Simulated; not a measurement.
# Li6PdPt2 (Pd on 33 % of the Pt sites, one arrangement): spectral function in the small cell's zone, part 3 of 3

How much of the parent's band structure survives the second element in Li6PdPt2 (Pd on 33 % of the Pt sites, one arrangement)?

DFT, PBEsol, plane-wave PAW, default files, scalar-relativistic (the session's first sound run).

So far: The structure; Relaxing the atoms; Effective bands.

The structure was built from a prototype and need not be the compound's stable phase.

## (3) Effective bands (continued)

Shapes are the site's partial DOS without matrix elements, which overweights lines from ligand s bands. Emission peaks, by row:

| line | energy (eV) | height (%) |
| --- | --- | --- |
| Pt L-beta5 | -2.55 | 100 |
| Pd L-beta2 | -2.45 | 100 |

The spectra weight each projected shell by its atomic cross section (Dirac–Hartree–Slater) and angular factor, for linear light with the analyser at 54.7° from the polarisation. Broadening, on top of any smearing of the DOS itself: a Gaussian of 0.35 eV and a Lorentzian of 0.05 eV plus 0.05 times the binding energy (full widths), Fermi edge at 77 K. Curves are cut 10 eV under the photon energy, above any shell that the free atom's threshold puts out of reach, or at the lower edge of the window: 7.9 eV at 21.2 eV, 7.9 eV at 60 eV, 7.9 eV at 150 eV, 7.9 eV at 1486.7 eV and 7.9 eV at 5414.7 eV. A star in tables and legends marks shells that hold the states left over by the projection (2.9 % of the filled ones), a stand-in for orbitals that the files don't project on. Dipole terms alone, which is rough above 3 keV; no background, satellites or final-state effects.

How the area divides among the shells (%):

| shell | 21.2 eV | 60 eV | 150 eV | 1486.7 eV | 5414.7 eV |
| --- | --- | --- | --- | --- | --- |
| Li 2s | 1.9 | 0.8 | 3.3 | 0.1 | 0.0 |
| Pd 4d | 27.1 | 33.1 | 42.7 | 27.1 | 10.7 |
| Pt 6s | 0.2 | 0.1 | 1.8 | 1.2 | 3.1 |
| Pt 5d | 70.7 | 66.1 | 52.0 | 71.6 | 86.1 |

States with weight above 0.08 nearest the zero at Γ of the zone, within the window kept, -6.2 to 4.0 eV (levels that the program groups as degenerate share a row):

| E (eV) | weight, total |
| --- | --- |
| -6.16 | 0.98 |
| -4.09 | 0.98 |
| -3.13 | 1.94 |
| -0.79 | 1.94 |
| 3.99 | 1.99 |

States with weight above 0.08 nearest the zero at M of the zone, within the window kept, -6.2 to 4.0 eV (levels that the program groups as degenerate share a row):

| E (eV) | weight, total |
| --- | --- |
| -3.66 | 0.90 |
| -3.38 | 0.11 |
| -2.20 | 0.97 |
| -2.10 | 0.70 |
| -1.95 | 0.16 |
| -1.82 | 1.00 |
| -1.47 | 0.10 |
| -0.90 | 0.97 |
| -0.81 | 0.97 |
| 0.67 | 1.00 |

States with weight above 0.08 nearest the zero at K of the zone, within the window kept, -6.2 to 4.0 eV (levels that the program groups as degenerate share a row):

| E (eV) | weight, total |
| --- | --- |
| -5.37 | 0.95 |
| -2.86 | 1.95 |
| -2.78 | 0.93 |
| -0.86 | 1.95 |
| -0.57 | 0.99 |
| -0.57 | 0.99 |

States with weight above 0.08 nearest the zero at A of the zone, within the window kept, -6.2 to 4.0 eV (levels that the program groups as degenerate share a row):

| E (eV) | weight, total |
| --- | --- |
| -4.05 | 0.36 |
| -3.56 | 0.60 |
| -3.51 | 1.95 |
| -2.10 | 1.88 |
| -2.03 | 0.11 |
| 0.59 | 1.00 |
| 2.45 | 0.97 |

The largest force component on a free atom is 0.001 eV/Å, so the atoms are at rest for these settings too. At the Fermi level the DOS is 4.52 states/eV a cell, and on the broadened curves Li 2s holds 50 % of the total there.

## (4) With spin–orbit coupling

This step: DFT, PBEsol, plane-wave PAW, default files, with spin-orbit coupling.

Spin–orbit coupling splits and shifts levels of heavy atoms, so the bands are solved again with spinors.

Input file input.yaml:

```yaml
crystal:
  lattice:
    - [2.09975, -3.6368736832, -5.36925]
    - [-2.09975, -3.6368736832, 5.36925]
    - [-4.1995, 0.0, -5.36925]
  atoms:
    - { symbol: Pt, position: [0.8330695338, 0.1669304662, 0.8330695338] }
    - { symbol: Pt, position: [0.6669304662, 0.3330695338, 0.6669304662] }
    - { symbol: Pd, position: [0.5, 0.5, 0.5] }
    - { symbol: Pt, position: [0.3330695338, 0.6669304662, 0.3330695338] }
    - { symbol: Pt, position: [0.1669304662, 0.8330695338, 0.1669304662] }
    - { symbol: Pd, position: [0.0, 0.0, 0.0] }
    - { symbol: Li, position: [0.75, 0.9173721175, 0.4173721175] }
    - { symbol: Li, position: [0.5826278825, 0.0826278825, 0.25] }
    - { symbol: Li, position: [0.4173721175, 0.25, 0.0826278825] }
    - { symbol: Li, position: [0.25, 0.4173721175, 0.9173721175] }
    - { symbol: Li, position: [0.0826278825, 0.5826278825, 0.75] }
    - { symbol: Li, position: [0.9173721175, 0.75, 0.5826278825] }
    - { symbol: Li, position: [0.4173721175, 0.9173721175, 0.75] }
    - { symbol: Li, position: [0.25, 0.0826278825, 0.5826278825] }
    - { symbol: Li, position: [0.0826278825, 0.25, 0.4173721175] }
    - { symbol: Li, position: [0.9173721175, 0.4173721175, 0.25] }
    - { symbol: Li, position: [0.75, 0.5826278825, 0.0826278825] }
    - { symbol: Li, position: [0.5826278825, 0.75, 0.9173721175] }
kpoints:
  mp_grid: { grid: [6, 6, 6] }
scf:
  occupations: { method: fermi_dirac, width: 0.05 }
  n_extra_bands: 40
hamiltonian:
  xc: pbesol
  pseudopotentials: { kind: paw_fr }
output:
  forces: true
  stress: true
  eigenstates:
    kpoints:
      - [0.0, 0.0, 0.0]
      - [0.0, -0.0625, -0.0625]
      - [0.0, -0.125, -0.125]
      - [0.0, -0.1875, -0.1875]
      - [0.0, -0.25, -0.25]
      - [0.0, -0.3125, -0.3125]
      # [... 22 more points ...]
      - [0.1, -0.1, 0.1]
      - [-0.1666665, 0.416667, -0.4166665]
    e_range: [-9.0, 4.0]
    unfold: { supercell_matrix: [[0, -1, -2], [-1, -1, 2], [-1, 0, -2]] }
magnetization:
  noncollinear: true
  spin_orbit: true
```

Command:

```
$ dft run input.yaml --threads 4 --pin off --max-ram 12288MiB --backend cpu --events-out ev --progress --plain --runs-dir out
```

Numbers of over 12 decimals in the logs are rounded to 6 here.

Log:

```text
[...]
non-collinear run that drives no moment, with spin-orbit: no starting moment large enough to seed its density (crystal.atoms[].spin), no starting occupations that ask for one, no magnetisation constraint and no magnetic field, so the semilocal B_xc is pinned to zero
Crystal: 18 atoms, lattice volume = 246.014 Å³
Basis set: ecut = 420 eV, 4811 PW (Γ), exchange–correlation on 96×96×96 points (8 copies of the dense FFT grid, shifted against one another)
Bands: 184, of which v1, the nominal top of the filled ones, is band 144 counted from 1 (143 counted from 0)
Symmetry: 24 space group operations + 24 with time reversal
[...]
k-points: 32 of 216
Projection manifold: j_resolved (fully-relativistic pseudo-atomic orbitals)
[...]
SCF iter   1: F=—  HF=-65960.258928 eV  |F-HF|=—  |Δ(HF+E_count)|=         —  Δρ=2.36e-1  dr2=2.41e2  dr2_m=0.00e0 (ungated)  ethr=3.10e-3  |M|=0.00e0 ∫|m|=0.00e0 μB  |m|>n=0.0e0 m-floor=0.0e0 τ_xc=0.0e0  β_m=0.30  ⟨swp⟩=7.0  Hψ=13575  notcnv=0  defer=390
[...]
spin=Noncollinear: Kerker preconditioning applied to the charge; magnetization (m_x, m_y, m_z) channels mix plain (no charge-response kernel on spin).
SCF iter   2: F=—  HF=-65934.376299 eV  |F-HF|=—  |Δ(HF+E_count)|=    2.59e1  Δρ=6.89e-2  dr2=1.66e1  dr2_m=0.00e0 (ungated)  ethr=3.10e-3  |M|=0.00e0 ∫|m|=0.00e0 μB  |m|>n=0.0e0 m-floor=0.0e0 τ_xc=0.0e0  β_m=0.31  ⟨swp⟩=3.1  Hψ=7063  notcnv=0  defer=680
[...]
SCF iter  10: F=-65931.827796 eV  HF=-65931.827796 eV  |F-HF|=3.18e-8  |Δ(HF+E_count)|=   1.86e-7  Δρ=2.60e-6  dr2=3.95e-8  dr2_m=0.00e0 (ungated)  ethr=6.94e-11  |M|=0.00e0 ∫|m|=0.00e0 μB  |m|>n=0.0e0 m-floor=0.0e0 τ_xc=0.0e0  ⟨swp⟩=10.7  Hψ=14061  notcnv=0
SCF 1 converged in 10 iterations: F = -65931.827796 eV  dr2 = 3.95e-8
[...]
SCF converged after 10 iterations
Magnetization: |M| = 0.0000 μB,  M = (+0.0000, +0.0000, +0.0000) μB
Absolute magnetization: 0.0000 μB (∫|m|)
  site 0: m = (+0.0000, +0.0000, +0.0000) μB, |m| = 0.0000 μB  (R = 1.10 Å)
  site 1: m = (+0.0000, +0.0000, +0.0000) μB, |m| = 0.0000 μB  (R = 1.10 Å)
  site 2: m = (+0.0000, +0.0000, +0.0000) μB, |m| = 0.0000 μB  (R = 1.11 Å)
  site 3: m = (+0.0000, +0.0000, +0.0000) μB, |m| = 0.0000 μB  (R = 1.10 Å)
  site 4: m = (+0.0000, +0.0000, +0.0000) μB, |m| = 0.0000 μB  (R = 1.10 Å)
  site 5: m = (+0.0000, +0.0000, +0.0000) μB, |m| = 0.0000 μB  (R = 1.11 Å)
  site 6: m = (+0.0000, +0.0000, +0.0000) μB, |m| = 0.0000 μB  (R = 1.00 Å)
  site 7: m = (+0.0000, +0.0000, +0.0000) μB, |m| = 0.0000 μB  (R = 1.00 Å)
  site 8: m = (+0.0000, +0.0000, +0.0000) μB, |m| = 0.0000 μB  (R = 1.00 Å)
  site 9: m = (+0.0000, +0.0000, +0.0000) μB, |m| = 0.0000 μB  (R = 1.00 Å)
  site 10: m = (+0.0000, +0.0000, +0.0000) μB, |m| = 0.0000 μB  (R = 1.00 Å)
  site 11: m = (+0.0000, +0.0000, +0.0000) μB, |m| = 0.0000 μB  (R = 1.00 Å)
  site 12: m = (+0.0000, +0.0000, +0.0000) μB, |m| = 0.0000 μB  (R = 1.00 Å)
  site 13: m = (+0.0000, +0.0000, +0.0000) μB, |m| = 0.0000 μB  (R = 1.00 Å)
  site 14: m = (+0.0000, +0.0000, +0.0000) μB, |m| = 0.0000 μB  (R = 1.00 Å)
  site 15: m = (+0.0000, +0.0000, +0.0000) μB, |m| = 0.0000 μB  (R = 1.00 Å)
  site 16: m = (+0.0000, +0.0000, +0.0000) μB, |m| = 0.0000 μB  (R = 1.00 Å)
  site 17: m = (+0.0000, +0.0000, +0.0000) μB, |m| = 0.0000 μB  (R = 1.00 Å)
Free energy (F): -65931.827796 eV
[...]
Internal energy: -65931.789428 eV  (E = F + TS)
E sigma→0 (E₀):  -65931.808612 eV
Entropy (-TS):   -0.038368 eV (-2.132 meV/atom)
Fermi energy:    9.356121 eV
[...]
--- Forces (eV/Å), atoms counted from 1 ---
  atom   1  Pt    -0.00000000     0.00000000     0.06392524
  atom   2  Pt     0.00000000    -0.00000000    -0.06392524
  atom   3  Pd     0.00000000    -0.00000000    -0.00000000
  atom   4  Pt    -0.00000000     0.00000000     0.06392524
  atom   5  Pt     0.00000000     0.00000000    -0.06392524
  atom   6  Pd     0.00000000    -0.00000000    -0.00000000
  atom   7  Li    -0.00157840    -0.00091129    -0.00000000
  atom   8  Li     0.00000000     0.00182257    -0.00000000
  atom   9  Li     0.00157840    -0.00091129    -0.00000000
  atom  10  Li    -0.00157840    -0.00091129    -0.00000000
  atom  11  Li     0.00000000     0.00182257    -0.00000000
  atom  12  Li     0.00157840    -0.00091129    -0.00000000
  atom  13  Li    -0.00000000    -0.00182257     0.00000000
  atom  14  Li     0.00157840     0.00091129     0.00000000
  atom  15  Li    -0.00157840     0.00091129     0.00000000
  atom  16  Li    -0.00000000    -0.00182257     0.00000000
  atom  17  Li     0.00157840     0.00091129     0.00000000
  atom  18  Li    -0.00157840     0.00091129     0.00000000
  max |Σ_I F_I| component: 2.36e-17 eV/Å
--- Stress (GPa, compression-positive) ---
       -1.449120      -0.000000       0.000000
        0.000000      -1.449120       0.000000
        0.000000       0.000000      -4.071836
  P = ⅓ Tr σ = -2.3234 GPa (-23.234 kbar)
--- Band table (eV; the first three rows and the last of 32) ---
  k-point 0: bands = [... 140 lower, 8.8356, 8.8356, 9.6606, 9.6606, 9.8316, 9.8316, 9.9538, 9.9538, ... 36 higher]
  k-point 1: bands = [... 140 lower, 8.7953, 8.7953, 9.3911, 9.3911, 9.6206, 9.6206, 9.8435, 9.8435, ... 36 higher]
  k-point 2: bands = [... 140 lower, 8.9188, 8.9188, 9.3872, 9.3872, 9.4587, 9.4587, 9.6695, 9.6695, ... 36 higher]
  k-point 31: bands = [... 140 lower, 9.1999, 9.1999, 9.1999, 9.1999, 9.4907, 9.4907, 9.4907, 9.4907, ... 36 higher]
```

The job ended after 5.1 min (4 threads of Arm Neoverse V2, shared host; peak memory 3.6 GiB; 20 min of CPU time).

Numbers from this step:

```
free energy             : -65931.8278 eV
energy at zero smearing : -65931.8086 eV
smearing term TS        : 0.03837 eV
Fermi energy            : 9.356 eV
pressure                : -2.323 GPa
```

A(k,E), total over k along the path and E. Zero: Fermi level.

Ten even steps from '0' (0.0 eV⁻¹) to '9' (6.8 eV⁻¹), each cell a mean:
```
000230000011200000000000155544
000214300011000000000234443431
000210130122000000003310002100
000111124431000000001000000000
555586569775555200021000000000
444455587864444520120000014444
000014531110000252123444454432
000026621231000037853332331134
113544455424311258754444543345
553231146522355435632224422211
334432244564433455477874211111
323444310024333331136567776666
442100000000344211331111123333
000000000000000002100000000000
000012234310000012000000000000
013443211134210230000000000000
442000000000244200000000000000
000000000000000000000000000000
000000000000000000000000000000
000000000000000000000000000000
000000000000000000000000000000
000000000000000000000000000000
```
Columns: k along the path (Å⁻¹) from 0 to 4.89 (not evenly spaced); rows upwards: E (eV) from -8.7 to 1.43.

Peaks of A(k,E) at the labelled points: for each region the eleven nearest the zero at most, each over 6 % of that point's highest, and the highest may be left out; weight and spread sum the levels within three half widths or 0.3 eV, so near peaks share levels. Peaks of the spectral function, the first 40 of 57 rows:

| point | weight on | E (eV) | A (1/eV) | weight near the peak | rms spread of levels (eV) |
| --- | --- | --- | --- | --- | --- |
| Γ | total | -6.16 | 7.819 | 1.969 | 0 |
| Γ | total | -4.22 | 7.503 | 1.853 | - |
| Γ | total | -3.64 | 6.364 | 1.645 | 0.048 |
| Γ | total | -3.2 | 2.446 | 0.595 | 0.114 |
| Γ | total | -2.84 | 7.894 | 1.959 | - |
| Γ | total | -2.44 | 0.786 | 0.095 | 0.006 |
| Γ | total | -1.68 | 0.771 | 0.144 | 0.019 |
| Γ | total | -0.92 | 7.338 | 1.873 | 0.052 |
| Γ | total | -0.52 | 7.95 | 1.924 | 0 |
| M | total | -5.5 | 7.657 | 1.936 | 0 |
| M | total | -3.84 | 6.247 | 1.548 | 0.006 |
| M | total | -3.46 | 2.286 | 0.654 | 0.097 |
| M | total | -3.26 | 1.349 | 0.654 | 0.097 |
| M | total | -2.82 | 1.5 | 0.247 | 0 |
| M | total | -2.4 | 5.61 | 1.675 | 0.053 |
| M | total | -1.84 | 10.05 | 3.607 | 0.084 |
| M | total | -1.52 | 3.034 | 1.217 | 0.14 |
| M | total | -0.94 | 7.615 | 1.81 | 0 |
| M | total | -0.54 | 8.029 | 1.924 | 0 |
| M | total | 0.68 | 7.986 | 1.989 | 0 |
| K | total | -5.4 | 7.608 | 1.905 | 0 |
| K | total | -3.36 | 5.134 | 1.367 | 0.064 |
| K | total | -2.82 | 9.014 | 4.365 | 0.12 |
| K | total | -2.66 | 9.23 | 3.795 | 0.101 |
| K | total | -2.08 | 0.717 | 0.079 | 0.052 |
| K | total | -1.72 | 0.844 | 0.129 | 0.057 |
| K | total | -1.34 | 1.321 | 0.174 | 0.018 |
| K | total | -0.96 | 8.676 | 3.792 | 0.111 |
| K | total | -0.74 | 10.23 | 5.705 | 0.163 |
| K | total | -0.56 | 10 | 5.828 | 0.166 |
| K | total | -0.34 | 9.06 | 3.869 | 0.112 |
| A | total | -4.02 | 7.333 | 2.223 | 0.041 |
| A | total | -3.56 | 8.104 | 3.353 | 0.105 |
| A | total | -3.36 | 7.482 | 3.353 | 0.105 |
| A | total | -2.96 | 2.017 | 0.417 | 0.057 |
| A | total | -2.36 | 7.53 | 1.931 | 0.037 |
| A | total | -1.92 | 2.583 | 2.233 | 0.158 |
| A | total | -1.66 | 6.888 | 2.092 | 0.104 |
| A | total | 0.48 | 6.329 | 1.605 | 0.03 |
| A | total | 0.78 | 2.229 | 0.476 | 0.042 |

Levels are drawn here with a half width of 0.08 eV, so heights of A(k,E) don't compare between steps with other widths.

## (5) Outcome

```json
{
  "least gap of the main run, on its meshes and path": "under 0.05 eV or none",
  "weight of the stored levels near the edges (6 eV each way at most) held by levels of under half a state": "6 %, in 6.4 levels a point",
  "strongest listed peak within 13 eV of the zero, at 1486.7 eV": "2.1 eV binding, mostly Pt 5d",
  "strongest listed peak within 13 eV of the zero, at 21.2 eV": "2.1 eV binding, mostly Pt 5d",
  "Pd 4d centre of the filled part": "-2.48 eV (9.6 states an atom)"
}
```

In words: In Li6PdPt2 (Pd on 33 % of the Pt sites, one arrangement), 87 % of the unfolded weight of the stored levels near the edges (6 eV each way at most) lies in levels of weight 0.8 or more, which follow one band of the small cell, and 6 % in levels under 0.5; close or degenerate levels can share a band's weight without a visible splitting, and the cell has no clear gap on its mesh. Point labels of the unfolded spectra are those of the small cell's ideal zone; band tables of other cells use their own zones, and a strained cell shifts the points a little. One cell of 18 atoms and one direction of each star were sampled; over many such cells the split levels would merge into broadened bands.

[Logs are printed without paths, hosts, clocks, repeated set-up lines and the standing remarks that a program may print on its own settings, such as how far it seeks lower states.]

[Hosts, paths, dates, database ids (printed as entryN), source tags and the programs' standing remarks are cut or masked in the printed files.]

[Maps of the electrostatic potential energy from the program leave out the sawtooth potential of an applied field or a dipole correction, so their vacuum need not be flat; work functions include it.]
